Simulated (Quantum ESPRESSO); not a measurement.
# Carriers in ZnS (6H polytype, cell built by hand), part 5 of 7

Wanted: the gap, valleys, effective masses and constant-relaxation-time transport of ZnS (6H polytype, cell built by hand).

Quantum ESPRESSO 7.5; DFT PBEsol, scalar-relativistic, plane waves, GBRV ultrasoft pseudopotentials.

So far, gap on the ground-state mesh (eV): step 2 (a first look on a coarse mesh) 1.99; step 3 (relaxing the structure) 2.12. The relaxed cell has a = 3.782, c = 18.558 Å (conventional setting).

### Step 6. Bands along a path

The levels are followed along a path through the zone.

A path through the symmetry points, for the eye.

Contents of bands.in:

```
&control
  verbosity = 'high'
   calculation = 'bands'
   prefix = 'x'
   outdir = './tmp'
   pseudo_dir = './pseudo'
/
&system
  nbnd = 96
   ibrav = 0
   nat = 12
   ntyp = 2
   ecutwfc = 45.0
   ecutrho = 270.0
   occupations = 'fixed'
/
&electrons
  diago_full_acc = .true.
  diago_thr_init = 1.0d-9
   conv_thr = 1.0d-12
   mixing_beta = 0.7
   electron_maxstep = 100
/
ATOMIC_SPECIES
 Zn     65.3800  Zn.upf
 S      32.0600  S.upf
CELL_PARAMETERS angstrom
     3.781629027    0.000000000    0.000000000
    -1.890814513    3.274986805    0.000000000
     0.000000000    0.000000000   18.557685056
ATOMIC_POSITIONS crystal
 Zn     0.000000000   0.000000000   0.000027219
 Zn     0.333333333   0.666666667   0.166831518
 Zn     0.666666667   0.333333333   0.333279655
 Zn     0.000000000   0.000000000   0.500027219
 Zn     0.666666667   0.333333333   0.666831518
 Zn     0.333333333   0.666666667   0.833279655
 S      0.000000000   0.000000000   0.125108946
 S      0.333333333   0.666666667   0.291631966
 S      0.666666667   0.333333333   0.458120696
 S      0.000000000   0.000000000   0.625108946
 S      0.666666667   0.333333333   0.791631965
 S      0.333333333   0.666666667   0.958120696
K_POINTS crystal
 75
   0.000000000  0.000000000  0.000000000 1
   0.062500000  0.000000000  0.000000000 1
   0.125000000  0.000000000  0.000000000 1
   0.187500000  0.000000000  0.000000000 1
   0.250000000  0.000000000  0.000000000 1
   0.312500000  0.000000000  0.000000000 1
   0.375000000  0.000000000  0.000000000 1
   0.437500000  0.000000000  0.000000000 1
      [... 67 more points cut here ...]
```

The run is started by

```bash
> OMP_NUM_THREADS=1 mpirun -n 4 pw.x -nk 4 -in bands.in > bands.out
```

The program printed:

```text
[banner, memory and clock lines left out]
Program PWSCF v.7.5

     Atomic positions and unit cell read from directory:
     ./tmp/x.save/

     Message from routine setup:
     using ibrav=0 with symmetry is DISCOURAGED, use correct ibrav instead

     G-vector sticks info

     bravais-lattice index     =            0
     lattice parameter (alat)  =       7.1462  a.u.
     unit-cell volume          =    1550.9896 (a.u.)^3
     number of atoms/cell      =           12
     number of atomic types    =            2
     number of electrons       =       156.00
     number of Kohn-Sham states=           96
     kinetic-energy cutoff     =      45.0000  Ry
     charge density cutoff     =     270.0000  Ry
     Exchange-correlation= SLA  PW   PSX  PSC
                           (   1   4  10   8   0   0   0)

     celldm(1)=   7.146243  celldm(2)=   0.000000  celldm(3)=   0.000000
     celldm(4)=   0.000000  celldm(5)=   0.000000  celldm(6)=   0.000000

     crystal axes: (cart. coord. in units of alat)
               a(1) = (   1.000000   0.000000   0.000000 )
               a(2) = (  -0.500000   0.866025   0.000000 )
               a(3) = (   0.000000   0.000000   4.907326 )

     reciprocal axes: (cart. coord. in units 2 pi/alat)
               b(1) = (  1.000000  0.577350 -0.000000 )
               b(2) = (  0.000000  1.154701  0.000000 )
               b(3) = (  0.000000 -0.000000  0.203777 )

     PseudoPot. # 1 for Zn read from file:
     ./pseudo/Zn.upf
     Pseudo is Ultrasoft, Zval = 20.0
     Using radial grid of  943 points,  6 beta functions with:
                l(1) =   0
                l(2) =   0
                l(3) =   1
                l(4) =   1
                l(5) =   2
                l(6) =   2
     Q(r) pseudized with  8 coefficients,  rinner =    1.100   1.100   1.100
                                                       1.100   1.100

     PseudoPot. # 2 for S  read from file:
     ./pseudo/S.upf
     Pseudo is Ultrasoft + core correction, Zval =  6.0
     Using radial grid of  907 points,  6 beta functions with:
                l(1) =   0
                l(2) =   0
                l(3) =   1
                l(4) =   1
                l(5) =   2
                l(6) =   2
     Q(r) pseudized with  8 coefficients,  rinner =    1.300   1.300   1.300
                                                       1.300   1.300

     atomic species   valence    mass     pseudopotential
     Zn               20.00    65.38000     Zn( 1.00)
     S                 6.00    32.06000     S ( 1.00)

     12 Sym. Ops. (no inversion) found ( 6 have fractional translation)

   Cartesian axes

     site n.     atom                  positions (alat units)
         1        Zn     tau(   1) = (   0.0000000   0.0000000   0.0001336  )
         2        Zn     tau(   2) = (  -0.0000000   0.5773503   0.8186966  )
         3        Zn     tau(   3) = (   0.5000000   0.2886751   1.6355118  )
         4        Zn     tau(   4) = (   0.0000000   0.0000000   2.4537964  )
         5        Zn     tau(   5) = (   0.5000000   0.2886751   3.2723594  )
         6        Zn     tau(   6) = (  -0.0000000   0.5773503   4.0891746  )
         7        S      tau(   7) = (   0.0000000   0.0000000   0.6139503  )
         8        S      tau(   8) = (  -0.0000000   0.5773503   1.4311330  )
         9        S      tau(   9) = (   0.5000000   0.2886751   2.2481474  )
        10        S      tau(  10) = (   0.0000000   0.0000000   3.0676132  )
        11        S      tau(  11) = (   0.5000000   0.2886751   3.8847958  )
        12        S      tau(  12) = (  -0.0000000   0.5773503   4.7018103  )

   Crystallographic axes

     site n.     atom                  positions (cryst. coord.)
         1        Zn     tau(   1) = (  0.0000000  0.0000000  0.0000272  )
         2        Zn     tau(   2) = (  0.3333333  0.6666667  0.1668315  )
         3        Zn     tau(   3) = (  0.6666667  0.3333333  0.3332797  )
         4        Zn     tau(   4) = (  0.0000000  0.0000000  0.5000272  )
         5        Zn     tau(   5) = (  0.6666667  0.3333333  0.6668315  )
         6        Zn     tau(   6) = (  0.3333333  0.6666667  0.8332797  )
         7        S      tau(   7) = (  0.0000000  0.0000000  0.1251089  )
         8        S      tau(   8) = (  0.3333333  0.6666667  0.2916320  )
         9        S      tau(   9) = (  0.6666667  0.3333333  0.4581207  )
        10        S      tau(  10) = (  0.0000000  0.0000000  0.6251089  )
        11        S      tau(  11) = (  0.6666667  0.3333333  0.7916320  )
        12        S      tau(  12) = (  0.3333333  0.6666667  0.9581207  )

     number of k points=    75
                       cart. coord. in units 2pi/alat
        k(    1) = (   0.0000000   0.0000000   0.0000000), wk =   0.0266667
        k(    2) = (   0.0625000   0.0360844   0.0000000), wk =   0.0266667
        k(    3) = (   0.1250000   0.0721688   0.0000000), wk =   0.0266667
        k(    4) = (   0.1875000   0.1082532   0.0000000), wk =   0.0266667
        k(    5) = (   0.2500000   0.1443376   0.0000000), wk =   0.0266667
        k(    6) = (   0.3125000   0.1804220   0.0000000), wk =   0.0266667
        [...]

                       cryst. coord.
        k(    1) = (   0.0000000   0.0000000   0.0000000), wk =   0.0266667
        k(    2) = (   0.0625000   0.0000000   0.0000000), wk =   0.0266667
        k(    3) = (   0.1250000   0.0000000   0.0000000), wk =   0.0266667
        k(    4) = (   0.1875000   0.0000000   0.0000000), wk =   0.0266667
        k(    5) = (   0.2500000   0.0000000   0.0000000), wk =   0.0266667
        k(    6) = (   0.3125000  -0.0000000   0.0000000), wk =   0.0266667
        [...]

     Dense  grid:   116361 G-vectors     FFT dimensions: (  40,  40, 192)

     Smooth grid:    63245 G-vectors     FFT dimensions: (  32,  32, 150)

     Dynamical RAM for                 wfc:      11.58 MB

     Dynamical RAM for     wfc (w. buffer):      11.58 MB

     Dynamical RAM for           str. fact:       3.55 MB

     Dynamical RAM for           local pot:       0.00 MB

     Dynamical RAM for          nlocal pot:      26.06 MB

     Dynamical RAM for                qrad:       2.64 MB

     Dynamical RAM for          rho,v,vnew:      12.36 MB

     Dynamical RAM for           G-vectors:       7.14 MB

     Dynamical RAM for          h,s,v(r/c):       1.69 MB

     Dynamical RAM for          <psi|beta>:       0.32 MB

     Dynamical RAM for                 psi:      23.16 MB

     Dynamical RAM for                hpsi:      23.16 MB

     Dynamical RAM for                spsi:      23.16 MB

     Dynamical RAM for      wfcinit/wfcrot:      23.37 MB

     Dynamical RAM for           addusdens:      86.56 MB

     The potential is recalculated from file :
     ./tmp/x.save/charge-density

     Starting wfcs are  102 randomized atomic wfcs

     Band Structure Calculation
     Davidson diagonalization with overlap

     Computing kpt #:     1  of    19 on this pool

     Computing kpt #:     2  of    19 on this pool

     Computing kpt #:     3  of    19 on this pool

     Computing kpt #:     4  of    19 on this pool

     Computing kpt #:     5  of    19 on this pool

     Computing kpt #:     6  of    19 on this pool

     Computing kpt #:     7  of    19 on this pool

     Computing kpt #:     8  of    19 on this pool

     Computing kpt #:     9  of    19 on this pool

     Computing kpt #:    10  of    19 on this pool

     Computing kpt #:    11  of    19 on this pool

     Computing kpt #:    12  of    19 on this pool

     Computing kpt #:    13  of    19 on this pool

     Computing kpt #:    14  of    19 on this pool

     Computing kpt #:    15  of    19 on this pool

     Computing kpt #:    16  of    19 on this pool

     Computing kpt #:    17  of    19 on this pool

     Computing kpt #:    18  of    19 on this pool

     Computing kpt #:    19  of    19 on this pool

     ethr =  1.00E-09,  avg # of iterations = 42.5

     End of band structure calculation

          k = 0.0000 0.0000 0.0000 (  7977 PWs)   bands (ev):

  -117.5949-117.5949-117.5922-117.5922-117.5824-117.5824 -71.9241 -71.9241
   -71.9239 -71.9239 -71.9238 -71.9238 -71.9218 -71.9218 -71.9217 -71.9217
   -71.9205 -71.9204 -71.9119 -71.9119 -71.9115 -71.9115 -71.9115 -71.9115
    -6.3021  -6.0889  -6.0798  -5.5925  -5.5822  -5.2970   0.5660   0.5788
     0.5829   0.5837   0.5837   0.6034   0.6034   0.6269   0.6269   0.6657
     0.6657   0.6767   0.6767   0.6949   0.6949   0.7058   0.7173   1.0968
     1.0968   1.0999   1.0999   1.1131   1.1131   1.1195   1.1195   1.1419
     1.1419   1.1525   1.1525   1.3099   1.5157   3.0198   3.0343   5.2954
     5.3162   6.1478   6.1478   6.3544   6.3544   6.3595   6.3595   6.8115
     6.8115   6.8230   6.8230   7.0472   7.0779   7.0779   9.1958  10.2285
    10.2912  10.3471  10.4192  10.5090  13.2611  13.2855  13.2855  13.3277
    13.3739  13.5223  13.5223  13.7421  13.7421  13.8237  13.8237  14.0968

          k = 0.0625 0.0361 0.0000 (  7947 PWs)   bands (ev):

  -117.5949-117.5949-117.5922-117.5922-117.5824-117.5824 -71.9241 -71.9241
   -71.9238 -71.9238 -71.9238 -71.9238 -71.9217 -71.9217 -71.9217 -71.9217
   -71.9204 -71.9204 -71.9119 -71.9119 -71.9115 -71.9115 -71.9115 -71.9115
    -6.2736  -6.0625  -6.0535  -5.5720  -5.5616  -5.2808   0.5630   0.5724
     0.5810   0.5850   0.5895   0.6099   0.6173   0.6319   0.6333   0.6615
     0.6703   0.6735   0.6845   0.6957   0.7034   0.7151   0.7278   1.0899
[...]
k = 0.1250 0.0722 0.0000 (  7945 PWs)   bands (ev):

  -117.5949-117.5949-117.5922-117.5922-117.5824-117.5824 -71.9241 -71.9241
[...]
k = 0.1875 0.1083 0.0000 (  7929 PWs)   bands (ev):

  -117.5948-117.5948-117.5922-117.5922-117.5824-117.5824 -71.9241 -71.9240
[...]
[... levels at further points cut ...]
          k = 0.3333 0.5774 0.0000 (  7884 PWs)   bands (ev):

  -117.5948-117.5948-117.5922-117.5922-117.5824-117.5824 -71.9240 -71.9240
[...]
0.6763   0.7045   0.7605   0.7605   0.7823   0.7823   0.8111   0.8373
     0.8607   0.8607   1.0011   1.0011   1.0426   1.0454   1.0454   1.0491
     1.0855   1.0855   1.0969   1.1257   1.1257   1.1282   1.3753   1.3753
     1.4026   1.4490   1.4508   1.4508   2.1607   2.1607   2.1799   2.2947
     2.4393   2.4393   3.4747   3.4747   3.7253   4.0878   4.3362   4.3362
     4.9324   4.9324   5.0664   5.4441   5.5010   5.5010  11.3458  11.3458
    11.3468  12.3533  12.4886  12.4886  12.6653  12.6653  12.8710  13.6480
    13.8628  13.8628  14.5052  14.5052  14.6267  15.4955  15.4955  15.7520

     XML data file, pseudopotentials, collected wavefunctions
```

Run time: 5.4 min. Hardware: 4 MPI ranks of Arm Neoverse V1, shared host; peak memory 0.2 GiB; 21 min of CPU time.

The electronic bands at the labelled points (eV, zero at the Fermi or highest occupied level of the dense run; v1 is the highest filled band, c1 the lowest empty one):

| point | v4 | v3 | v2 | v1 | c1 | c2 | c3 | c4 |
| --- | --- | --- | --- | --- | --- | --- | --- | --- |
| Γ | -0.26 | -0.03 | 0.00 | 0.00 | 2.12 | 3.15 | 3.21 | 3.27 |
| halfway | -0.83 | -0.82 | -0.54 | -0.47 | 3.53 | 3.84 | 4.22 | 4.23 |
| M | -1.34 | -1.33 | -1.17 | -0.93 | 3.31 | 3.40 | 3.45 | 3.74 |
| halfway | -1.69 | -1.53 | -1.39 | -1.33 | 3.83 | 4.21 | 4.27 | 4.42 |
| K | -2.01 | -1.63 | -1.58 | -1.58 | 4.27 | 4.27 | 4.27 | 5.28 |
| halfway | -1.23 | -1.18 | -0.95 | -0.58 | 4.24 | 4.33 | 4.34 | 5.03 |
| Γ | -0.26 | -0.03 | 0.00 | 0.00 | 2.12 | 3.15 | 3.21 | 3.27 |
| halfway | -0.16 | -0.16 | -0.02 | -0.02 | 2.27 | 2.97 | 3.17 | 3.24 |
| A | -0.07 | -0.07 | -0.07 | -0.07 | 2.61 | 2.61 | 3.20 | 3.20 |
| halfway | -0.73 | -0.73 | -0.57 | -0.57 | 3.74 | 3.74 | 4.10 | 4.10 |
| L | -1.29 | -1.29 | -1.04 | -1.04 | 3.21 | 3.21 | 3.72 | 3.72 |
| halfway | -1.77 | -1.77 | -1.28 | -1.28 | 3.89 | 3.89 | 4.57 | 4.57 |
| H | -1.80 | -1.80 | -1.65 | -1.65 | 4.51 | 4.51 | 4.62 | 4.62 |
| halfway | -1.25 | -1.25 | -0.68 | -0.68 | 4.25 | 4.25 | 4.63 | 4.63 |
| A | -0.07 | -0.07 | -0.07 | -0.07 | 2.61 | 2.61 | 3.20 | 3.20 |
| jump to L | -1.29 | -1.29 | -1.04 | -1.04 | 3.21 | 3.21 | 3.72 | 3.72 |
| halfway | -1.46 | -1.19 | -1.17 | -0.96 | 3.21 | 3.33 | 3.65 | 3.70 |
| M | -1.34 | -1.33 | -1.17 | -0.93 | 3.31 | 3.40 | 3.45 | 3.74 |
| jump to H | -1.80 | -1.80 | -1.65 | -1.65 | 4.51 | 4.51 | 4.62 | 4.62 |
| halfway | -1.94 | -1.68 | -1.61 | -1.61 | 4.35 | 4.35 | 4.36 | 5.00 |
| K | -2.01 | -1.63 | -1.58 | -1.58 | 4.27 | 4.27 | 4.27 | 5.28 |

On this path the gap is direct, 2.12 eV, with the valence top at Γ and the conduction bottom at Γ.

(Continued in part 6 of 7.)

[Launcher and loader lines and one remark on files are left out of these logs.]

[Logs are printed without paths, hosts, clocks, repeated set-up lines and the standing remarks that a program may print on its own settings, such as how far it seeks lower states.]

[Hosts, paths, dates, database ids (printed as entryN), source tags and the programs' standing remarks are cut or masked in the printed files.]
